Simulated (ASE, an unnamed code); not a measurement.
## Gaps and forces of twisted 1T-ZrS2 monolayer on bilayer, 7.34° (549 atoms) up the ladder of functionals

Wanted: a ladder of functionals for twisted 1T-ZrS2 monolayer on bilayer, 7.34° (549 atoms) at one geometry.

Method: Kohn-Sham DFT, PBE+D4, PAW (set soft_2), plane waves, in the unnamed code.

## Step 1: Set-up

The cell holds 549 atoms: 183 Zr and 366 S. Its edges and angles: a = 28.585 Å, b = 28.586 Å, c = 29.160 Å, α = 90.0°, β = 90.0°, γ = 120.0°. It derives from ZrS2 (1T-ZrS2). 1T-ZrS2 (a = 3.66 Å) under 1T-ZrS2 (a = 3.66 Å), monolayer on bilayer, commensurate cell of 61 unit cells a layer, twist 7.34 deg; facing planes 3.22, 3.18 Å apart; 14 Å of vacuum; layers as built, displaced by a Gaussian of 0.01 Å. Regions: layer 1, 183 atoms (61 Zr and 122 S); layer 2, 183 atoms (61 Zr and 122 S); layer 3, 183 atoms (61 Zr and 122 S). Vacuum lies along c.

Before any run, some limits are plain. Beside vacuum, support functions can miss their usual error bounds without a warning. Only the Γ point is sampled, in a cell whose shortest periodic width is 25 Å.

## Step 2: Plane-wave single point

The first run fixes the reference, at a cutoff of 420 eV.

Contents of input.yaml:

```yaml
crystal:
  lattice:
    - [28.5855, 0.0, 0.0]
    - [-14.29275, 24.75577, 0.0]
    - [0.0, 0.0, 29.16]
  atoms:
    - { symbol: Zr, position: [0.01642, 0.7875, 0.29022] }
    - { symbol: S, position: [0.08851, 0.86396, 0.33998] }
    - { symbol: S, position: [0.09271, 0.79206, 0.24011] }
    - { symbol: Zr, position: [0.08174, 0.93469, 0.29064] }
    - { symbol: S, position: [0.15289, 0.01083, 0.34026] }
    - { symbol: S, position: [0.15837, 0.93954, 0.24032] }
    - { symbol: Zr, position: [0.0324, 0.57376, 0.29031] }
    - { symbol: S, position: [0.10342, 0.65024, 0.34004] }
    - { symbol: S, position: [0.10913, 0.57898, 0.24083] }
    - { symbol: Zr, position: [0.09865, 0.72151, 0.29011] }
    - { symbol: S, position: [0.16935, 0.79777, 0.33984] }
    - { symbol: S, position: [0.17507, 0.7266, 0.23985] }
    - { symbol: Zr, position: [0.1639, 0.86818, 0.29036] }
    - { symbol: S, position: [0.23495, 0.94546, 0.3406] }
    - { symbol: S, position: [0.24004, 0.87497, 0.23968] }
    - { symbol: Zr, position: [0.04901, 0.36103, 0.29069] }
    - { symbol: S, position: [0.12022, 0.4372, 0.33969] }
    - { symbol: S, position: [0.12583, 0.36616, 0.24] }
    - { symbol: Zr, position: [0.11394, 0.50708, 0.28994] }
    - { symbol: S, position: [0.18633, 0.58462, 0.33975] }
    - { symbol: S, position: [0.19179, 0.51355, 0.24014] }
    - { symbol: Zr, position: [0.18075, 0.65557, 0.29044] }
    - { symbol: S, position: [0.2514, 0.73209, 0.34002] }
    - { symbol: S, position: [0.25584, 0.66042, 0.24061] }
    - { symbol: Zr, position: [0.24494, 0.80184, 0.29007] }
    - { symbol: S, position: [0.31684, 0.87997, 0.33986] }
    - { symbol: S, position: [0.32296, 0.80873, 0.23988] }
    - { symbol: Zr, position: [0.31187, 0.95078, 0.2903] }
    - { symbol: S, position: [0.38213, 0.02701, 0.34057] }
    - { symbol: S, position: [0.3882, 0.95646, 0.23992] }
    - { symbol: Zr, position: [0.99981, 0.9992, 0.29037] }
    - { symbol: S, position: [0.07172, 0.07708, 0.33993] }
    [... 511 atom lines left out ...]
    - { symbol: Zr, position: [0.95137, 0.3117, 0.70953] }
    - { symbol: S, position: [0.02747, 0.38241, 0.75933] }
    - { symbol: S, position: [0.02135, 0.30533, 0.6595] }
    - { symbol: Zr, position: [0.93421, 0.08175, 0.70951] }
    - { symbol: S, position: [0.01026, 0.15209, 0.75967] }
    - { symbol: S, position: [0.00534, 0.07646, 0.66023] }
kpoints:
  mp_grid: { grid: [1, 1, 1] }
hamiltonian:
  xc: pbe
  dispersion: d4
scf:
  occupations: { method: fixed }
output:
  forces: true
  populations: true
  dos:
    method: { smearing: { sigma: 0.08 } }
    de: 0.1
    projected: { site_lists: { S: [S], Zr: [Zr] } }
  eigenvalues: true
  write_density: true
  write_potential: true
  volumetric_format: npy
```

Command:

```
$ dft run input.yaml --threads 32 --pin off --max-ram 143360MiB --backend cuda --events-out ev --progress --plain --runs-dir out
```

Numbers of over 12 decimals in the logs are rounded to 6 here.

Log:

```text
Engine: dft, aarch64-unknown-linux-gnu
Pseudopotentials: kind: paw
Pseudopotential: Zr, paw, valence charge 12, recommended cutoff 420 eV (normal), Zr.paw
Pseudopotential: S, paw, valence charge 6, recommended cutoff 420 eV (normal), S.paw
Functional definition: PBE
  parameter kappa = 0.804
  parameter beta = 0.066725
  exchange = pbe_x(kappa = kappa, mu = beta*pi^2/3)
  correlation = pbe_c(beta = beta)
device memory: the entry about to start is reckoned to put 119.4 GiB on a device that reports 182.5 GiB free
GPU FFT provider: cuFFT
GPU libraries: cuBLAS 13.8.1, cuFFT 12.4.0, cuSOLVER 12.3.2
GPU matrix products: emulated (plane waves: as basis.precision tells), large ones in fixed point in workspaces of 1.00 GiB
Crystal: 549 atoms, lattice volume = 20635.251 Å³
Basis set: ecut = 420 eV, 403381 PW (Γ), exchange–correlation on 384×384×400 points (8 copies of the dense FFT grid, shifted against one another)
Bands: 2745, of which v1, the nominal top of the filled ones, is band 2196 counted from 1 (2195 counted from 0)
Symmetry: 1 space group operations
Space group: P1 (ITA 1), of the structure as read, at distance tolerance 2.7e-4 Å
k-points: 1
Non-local potential: Zr, projectors of the file, l = 0: 3, l = 1: 2, l = 2: 2, l = 3: 2
Non-local potential: S, projectors of the file, l = 0: 2, l = 1: 2, l = 2: 2
PAW form: soft (Blöchl's): semilocal exchange-correlation on the pseudo side does not see the compensation charge
PAW one-centre angular grid: Zr, 590 points (default); XC on 64 Gauss nodes
PAW one-centre angular grid: S, 110 points (default); XC on 64 Gauss nodes
Initial density: superposition of atomic densities (neutral atoms: chi_scale 0, normalization atom), corrected by the library's trained network
Initial wavefunctions: pseudopotential atomic-orbital guess
GPU buffer pool allocated for 7372800 grid points (all kernels)
GPU transforms: local potential and band sums: pruned to the plane-wave sphere, on 192×192×200
GPU projectors: on the FFT box's points about the atoms, with room for 3464556 of them (16 bands a pass); a geometry past the room, sums that fail their trial, or a want of GPU memory keeps the tables, and a block in half precision can take them where they are the faster
Functional: x = pbe(κ = 0.804, μ = 0.219515), c = pbe(β = 0.066725)
SCF iter   1: F=—  HF=-1096782.473411 eV  |F-HF|=—  |Δ(HF+E_count)|=         —  Δρ=1.08e-3  dr2=7.05e-1  ethr=1.77e-3  ⟨swp⟩=6.0  Hψ=10649  notcnv=0  defer=519
preconditioner: auto → Resta (q_TF=auto, 2.108 Å⁻¹)  ε∞=4.8  [insulator: Δε(μ)=1.023 eV  Ē_g=7.201 eV  n_scr=3294 (ndim 8)  ℏωp=14.0 eV  f_vac=0.380  ε∞_Penn≈4.8  vacuum switching on, ρ_ref=3.8e-3 e/Å³]
SCF iter   2: F=—  HF=-1096782.325501 eV  |F-HF|=—  |Δ(HF+E_count)|=   1.48e-1  Δρ=5.90e-4  dr2=8.24e-2  ethr=1.60e-5  ⟨swp⟩=3.0  Hψ=3932  notcnv=0  defer=547
SCF iter   3: F=—  HF=-1096782.352088 eV  |F-HF|=—  |Δ(HF+E_count)|=   2.66e-2  Δρ=2.83e-4  dr2=3.19e-2  ethr=1.88e-6  ⟨swp⟩=2.0  Hψ=3657  notcnv=0  defer=547
SCF iter   4: F=—  HF=-1096782.374936 eV  |F-HF|=—  |Δ(HF+E_count)|=   2.28e-2  Δρ=7.23e-5  dr2=3.12e-3  ethr=7.26e-7  ⟨swp⟩=3.0  Hψ=3696  notcnv=0  defer=547
SCF iter   5: F=—  HF=-1096782.382319 eV  |F-HF|=—  |Δ(HF+E_count)|=   7.38e-3  Δρ=4.22e-5  dr2=1.37e-3  ethr=7.10e-8  ⟨swp⟩=2.0  Hψ=3684  notcnv=0  defer=525
SCF iter   6: F=—  HF=-1096782.382125 eV  |F-HF|=—  |Δ(HF+E_count)|=   1.93e-4  Δρ=1.71e-5  dr2=1.78e-4  ethr=3.13e-8  ⟨swp⟩=2.0  Hψ=3312  notcnv=0  defer=525
SCF iter   7: F=—  HF=-1096782.386913 eV  |F-HF|=—  |Δ(HF+E_count)|=   4.79e-3  Δρ=8.00e-6  dr2=6.78e-5  ethr=4.05e-9  ⟨swp⟩=3.0  Hψ=3881  notcnv=0  defer=525
SCF iter   8: F=—  HF=-1096782.398256 eV  |F-HF|=—  |Δ(HF+E_count)|=   1.13e-2  Δρ=2.53e-6  dr2=1.99e-6  ethr=1.54e-9  ⟨swp⟩=2.0  Hψ=3281  notcnv=0  defer=525
SCF iter   9: F=—  HF=-1096782.398260 eV  |F-HF|=—  |Δ(HF+E_count)|=   3.48e-6  Δρ=9.55e-7  dr2=7.23e-7  ethr=4.52e-11  ⟨swp⟩=3.0  Hψ=3769  notcnv=0  defer=525
SCF iter  10: F=-1096782.398260 eV  HF=-1096782.398260 eV  |F-HF|=1.49e-8  |Δ(HF+E_count)|=   2.62e-7  Δρ=4.05e-7  dr2=7.69e-8  ethr=2.28e-12  ⟨swp⟩=18.0  Hψ=23204  notcnv=0
SCF 1 converged in 10 iterations: F = -1096782.398260 eV  dr2 = 7.69e-8
  greatest PAW one-centre occupation: 0.995 electrons in one spin orbital (limit 2), on the Zr atom at site 330 (counted from 0), in its partial waves of l = 0
SCF converged after 10 iterations
Free energy (F): -1096782.398260 eV
Harris-Foulkes:  -1096782.398260 eV  (|F-HF|=1.49e-8)
Internal energy: -1096782.398260 eV  (E = F + TS)
E sigma→0 (E₀):  -1096782.398260 eV
Fermi energy:    1.666490 eV
--- Per-component energies (eV) ---
  E_band       = -53389.994216
  E_kinetic    = 99979.666498
  E_local      = -2084658.578731  (includes V_loc(G=0)·N_el)
  E_nonlocal   = 24629.393521
  E_hartree    = 995048.290128
  E_xc         = -65281.111267
  E_vxc        = -67116.368630  (∫ρ·V_xc dr)
  E_paw        = -760147.946652  (= ΣΔE_a)
  E_vpaw       = -16320.777073  (= ΣTr[D̂ρ^β])
  E_aug_tail   = 0.004934  (compensation charges beyond the density's cutoff)
  E_ewald      = 693780.249891
  E_disp       = -132.366581  (pairwise vdW)
  E_smearing   = -0.000000  (= −TS)
  E_closure    = 0.000000  (closes the sum)
  Σ components = -1096782.398260   (vs F -1096782.398260, Δ=0.00e0)
--- Forces (eV/Å), atoms counted from 1 ---
[... 549 lines of forces left out ...]
  max |Σ_I F_I| component: 2.20e-4 eV/Å
--- Band table (eV) ---
[... left out ...]
--- Löwdin populations: 549 sites ---
  site symbol       q [e]
[... 549 lines, one an atom, left out ...]
  spilling = 0.005629 (of n_electrons = 4392.000000)
```

Elapsed: 35 s, on 1 × NVIDIA GB200 with 32 threads of Arm Neoverse V2, shared host; peak memory 12 GiB.

That memory is the host's; the program planned up to 119 GiB on the GPU. Forces of this run were stored rounded, and per-atom blocks of the log weren't kept.

The run gave:

```yaml
free_energy: -1096782.3983 eV
free_energy_per_atom: -1997.7821 eV/atom
scf_cycles: 10
r_m_s_force_component: 0.1143 eV/Å
longest_force: 0.4629 eV/Å
fermi_energy: 1.666 eV
spacing_of_highest_filled_and_lowest_empty_level: 1.03 eV
potential_in_mid_vacuum_over_the_fermi_level: 6.41 eV
potential_4p5_a_over_the_upper_face: 6.41 eV
potential_4p5_a_under_the_lower_face: 6.409 eV
spilling_of_the_projection: 0.005629
```

The r.m.s. force component of 0.11 eV/Å sets the scale for the differences below.

## Step 3: Functional r2SCAN+D4 (500 eV)

The meta-GGA r2SCAN uses the kinetic energy density as well as the density and its gradient. Besides, the parameters of the dispersion term change with the functional and the cutoff goes from 420 to 500 eV.

This step: Kohn-Sham DFT, r2SCAN+D4, PAW (set soft_2), plane waves (unnamed code).

Changes to input.yaml since step 2:

```diff
@@ -10,3 +10,3 @@
 hamiltonian:
-  xc: pbe
+  xc: r2scan
   dispersion: d4
@@ -22,4 +22 @@
   eigenvalues: true
-  write_density: true
-  write_potential: true
-  volumetric_format: npy
```

Log:

```text
[...]
GPU FFT provider: cuFFT
GPU libraries: cuBLAS 13.8.1, cuFFT 12.4.0, cuSOLVER 12.3.2
[...]
Crystal: 549 atoms, lattice volume = 20635.251 Å³
Basis set: ecut = 500 eV, 523925 PW (Γ), exchange–correlation on 864×864×864 points (64 copies of the dense FFT grid, shifted against one another)
Bands: 2745, of which v1, the nominal top of the filled ones, is band 2196 counted from 1 (2195 counted from 0)
Symmetry: 1 space group operations
[...]
k-points: 1
[...]
GPU buffer pool allocated for 10077696 grid points (all kernels)
[...]
SCF iter   1: F=—  HF=-1100239.631522 eV  |F-HF|=—  |Δ(HF+E_count)|=         —  Δρ=5.95e-3  dr2=1.63e1  dr2_τ=6.48e0  ethr=1.77e-3  ⟨swp⟩=6.0  Hψ=10719  notcnv=0  defer=525
[...]
SCF iter  10: F=—  HF=-1100243.172569 eV  |F-HF|=—  |Δ(HF+E_count)|=   1.46e-6  Δρ=1.33e-6  dr2=2.07e-6  dr2_τ=6.91e-8  ethr=1.02e-10  ⟨swp⟩=3.0  Hψ=3319  notcnv=0  defer=535
SCF iter  11: F=-1100243.172569 eV  HF=-1100243.172569 eV  |F-HF|=7.12e-8  |Δ(HF+E_count)|=   1.98e-7  Δρ=4.23e-7  dr2=8.83e-8  dr2_τ=1.64e-9  ethr=2.28e-12  ⟨swp⟩=12.0  Hψ=15088  notcnv=0
SCF 1 converged in 11 iterations: F = -1100243.172569 eV  dr2 = 8.83e-8
[...]
SCF converged after 11 iterations
Free energy (F): -1100243.172569 eV
[...]
Internal energy: -1100243.172569 eV  (E = F + TS)
E sigma→0 (E₀):  -1100243.172569 eV
Fermi energy:    1.405090 eV
[...]
Σ components = -1100243.172569   (vs F -1100243.172569, Δ=0.00e0)
--- Forces (eV/Å), atoms counted from 1 ---
[... 549 lines of forces left out ...]
  max |Σ_I F_I| component: 1.76e-4 eV/Å
--- Band table (eV) ---
[... left out ...]
--- Löwdin populations: 549 sites ---
  site symbol       q [e]
[... 549 lines, one an atom, left out ...]
  spilling = 0.005833 (of n_electrons = 4392.000000)
```

Wall time 50 s (1 × NVIDIA GB200 with 32 threads); peak memory 16 GiB.

That memory is the host's; the program planned up to 158 GiB on the GPU.

Forces differ from the reference by 34 meV/Å r.m.s., 30 % of their size; the gap by +0.32 eV. It took 50 s and 11 cycles; the reference's time can't be set against it, since the two runs asked for unlike analyses.

## Step 4: Functional LDA (no dispersion)

LDA has no gradient correction and tends to overbind. Besides, the dispersion term is dropped.

This step: Kohn-Sham DFT, LDA, PAW (set soft_2), plane waves (unnamed code).

Changes to input.yaml since step 3:

```diff
@@ -10,4 +10,3 @@
 hamiltonian:
-  xc: r2scan
-  dispersion: d4
+  xc: lda
 scf:
```

Log:

```text
[...]
GPU FFT provider: cuFFT
GPU libraries: cuBLAS 13.8.1, cuFFT 12.4.0, cuSOLVER 12.3.2
[...]
Crystal: 549 atoms, lattice volume = 20635.251 Å³
Basis set: ecut = 420 eV, 403381 PW (Γ)
Bands: 2745, of which v1, the nominal top of the filled ones, is band 2196 counted from 1 (2195 counted from 0)
Symmetry: 1 space group operations
[...]
k-points: 1
[...]
GPU buffer pool allocated for 7372800 grid points (all kernels)
[...]
SCF iter   1: F=—  HF=-1065272.291682 eV  |F-HF|=—  |Δ(HF+E_count)|=         —  Δρ=5.15e-3  dr2=8.60e0  ethr=1.77e-3  ⟨swp⟩=6.0  Hψ=10647  notcnv=0  defer=519
[...]
SCF iter  11: F=—  HF=-1065270.729195 eV  |F-HF|=—  |Δ(HF+E_count)|=   7.05e-8  Δρ=5.82e-7  dr2=2.96e-7  ethr=2.61e-11  ⟨swp⟩=3.0  Hψ=3794  notcnv=0  defer=525
SCF iter  12: F=-1065270.729195 eV  HF=-1065270.729195 eV  |F-HF|=1.68e-8  |Δ(HF+E_count)|=   1.23e-8  Δρ=2.33e-7  dr2=3.46e-8  ethr=2.28e-12  ⟨swp⟩=15.0  Hψ=11886  notcnv=0
SCF 1 converged in 12 iterations: F = -1065270.729195 eV  dr2 = 3.46e-8
[...]
SCF converged after 12 iterations
Free energy (F): -1065270.729195 eV
[...]
Internal energy: -1065270.729195 eV  (E = F + TS)
E sigma→0 (E₀):  -1065270.729195 eV
Fermi energy:    1.485072 eV
[...]
Σ components = -1065270.729195   (vs F -1065270.729195, Δ=0.00e0)
--- Forces (eV/Å), atoms counted from 1 ---
[... 549 lines of forces left out ...]
  max |Σ_I F_I| component: 4.17e-3 eV/Å
--- Band table (eV) ---
[... left out ...]
--- Löwdin populations: 549 sites ---
  site symbol       q [e]
[... 549 lines, one an atom, left out ...]
  spilling = 0.005671 (of n_electrons = 4392.000000)
```

Wall time 31 s (1 × NVIDIA GB200 with 32 threads); peak memory 12 GiB; 95 s of CPU time.

That memory is the host's; the program planned up to 120 GiB on the GPU.

Keys that differ from the reference: hamiltonian.dispersion removed and hamiltonian.xc = "lda".

Forces differ from the reference by 171 meV/Å r.m.s., 149 % of their size; the gap by -0.12 eV.

## Step 5: Functional HSE06+D4, support functions

HSE06 mixes in a quarter of exact exchange at short range, which counters self-interaction, at a higher cost. Besides, the parameters of the dispersion term change with the functional and the basis becomes support functions.

This step: Kohn-Sham DFT, HSE06+D4, PAW (set soft_2), localised support functions (medium) (unnamed code).

input.yaml, the sections that differ from step 4:

```yaml
hamiltonian:
  xc: hse06
  dispersion: d4
scf:
  occupations: { method: fixed }
  eigensolver: { kind: { support_functions: { accuracy: medium } } }
  mixing: { beta: 0.2 }
  max_iter: 150
output:
  forces: true
  populations: true
  dos:
    method: { smearing: { sigma: 0.08 } }
    de: 0.1
    projected: { site_lists: { S: [S], Zr: [Zr] } }
# crystal, kpoints: as in step 4
```

Log:

```text
Warning: scf.eigensolver.kind.support_functions: disabling space-group detection — the functions' gradient is summed over unrotated k-points, so no spatial operation reduces the k-mesh or symmetrises the density; time reversal is kept, so that k and −k are solved as one point where they differ and the mesh holds both, and exact exchange and, on two spinor components, a DFT+U term hold to it where the run has them: [...]
settings of this run that can trade accuracy for cost: scf.eigensolver.kind.support_functions [...]
[...]
GPU FFT provider: cuFFT
GPU libraries: cuBLAS 13.8.1, cuFFT 12.4.0, cuSOLVER 12.3.2
[...]
Crystal: 549 atoms, lattice volume = 20635.251 Å³
Basis set: ecut = 420 eV, 403381 PW (Γ), exchange–correlation on 384×384×400 points (8 copies of the dense FFT grid, shifted against one another)
Bands: 2636, of which v1, the nominal top of the filled ones, is band 2196 counted from 1 (2195 counted from 0)
Symmetry: 1 space group operations
k-points: 1
[...]
GPU buffer pool allocated for 7372800 grid points (all kernels)
Eigensolver: Support functions (medium, 132×132×132 points, laid for a spacing of at most 0.257060 Å, radius 4.661538 Å, up to 4.700008 Å in less dense regions, 354 sites without an atom, 2 species' potentials softened for the grid, 2 wholly corrected for its errors in the mean over positions, [...]
[...]
Frozen-core exchange: fock
SCF iter   1: F=—  HF=-1097465.489928 eV  |F-HF|=—  |Δ(HF+E_count)|=         —  Δρ=4.33e-2  dr2=7.36e2  ethr=1.00e-1
[...]
SCF iter  22: F=—  HF=-1097442.595137 eV  |F-HF|=—  |Δ(HF+E_count)|=   3.26e-6  Δρ=1.47e-6  dr2=5.33e-7  ethr=4.89e-11  κ⁻¹=1.2e-4(r=8)
SCF iter  23: F=-1097442.595138 eV  HF=-1097442.595138 eV  |F-HF|=2.72e-7  |Δ(HF+E_count)|=   4.00e-7  Δρ=8.82e-7  dr2=2.59e-7  ethr=1.21e-11
No other occupation of the levels around the gap (1.817 eV) was tried. Of the excitations found among 13 occupied and 13 unoccupied levels over 2.22 eV the one that comes closest to being self-consistent, from an occupied level near S atom 266 (90 % of it band 2195) into an unoccupied one near Zr atom 357 (99 % of it band 2196), [...]
SCF 1 converged in 23 iterations: F = -1097442.642784 eV  dr2 = 2.59e-7
[...]
output.dos: on the support functions the solved levels are converged up to 3.214 eV from the Fermi level, so that the curves end at 2.728 eV, below the run's highest bands: a larger scf.n_extra_bands or scf.max_iter (beside forces or a stress its default or more) can extend them
SCF converged after 23 iterations
Stability not checked: this state was not tested for a lower state beside it, because the mixer in use, unlike msr1, does not test its closes by its own steps (another_mixer; see scf.mixing.algorithm and scf.lower_state_search)
Free energy (F): -1097442.642784 eV
Frozen-core exchange: fock
[...]
Internal energy: -1097442.642784 eV  (E = F + TS)
E sigma→0 (E₀):  -1097442.642784 eV
Fermi energy:    1.100982 eV
[...]
Σ components = -1097442.642784   (vs F -1097442.642784, Δ=0.00e0)
Long-range exchange: its coarse grid errs by some 4.1e-3 eV a cell, by an estimate without the compensation charges of PAW files and what lies past its reach
--- Forces (eV/Å), atoms counted from 1 ---
[... 549 lines of forces left out ...]
  max |Σ_I F_I| component: 1.43e-2 eV/Å
--- Band table (eV) ---
[... left out ...]
  guard bands above this table: 242 of the run's 2636 bands (output.publish_guard_bands: true publishes all)
--- Löwdin populations: 549 sites ---
  site symbol       q [e]
[... 549 lines, one an atom, left out ...]
  spilling = 0.006371 (of n_electrons = 4392.000000)
```

Elapsed: 1.9 min, on 1 × NVIDIA GB200 with 32 threads; peak memory 11 GiB; 3.4 min of CPU time.

That memory is the host's; the program planned up to 52.8 GiB on the GPU.

The program notes that the band table was not solved further than the SCF left it and it switched symmetry off.

Keys that differ from the reference: hamiltonian.xc = "hse06", support_functions.accuracy = "medium", scf.max_iter = 150 and scf.mixing.beta = 0.2.

Forces differ from the reference by 103 meV/Å r.m.s., 90 % of their size; the gap by +0.79 eV. It took 1.9 min and 23 cycles; the reference's time can't be set against it, since the two runs asked for unlike analyses.

(Continued in part 2 of 2.)

[Logs are printed without paths, hosts, clocks, repeated set-up lines and the standing remarks that a program may print on its own settings, such as how far it seeks lower states.]

[Hosts, paths, dates, database ids (printed as entryN), source tags and the programs' standing remarks are cut or masked in the printed files.]
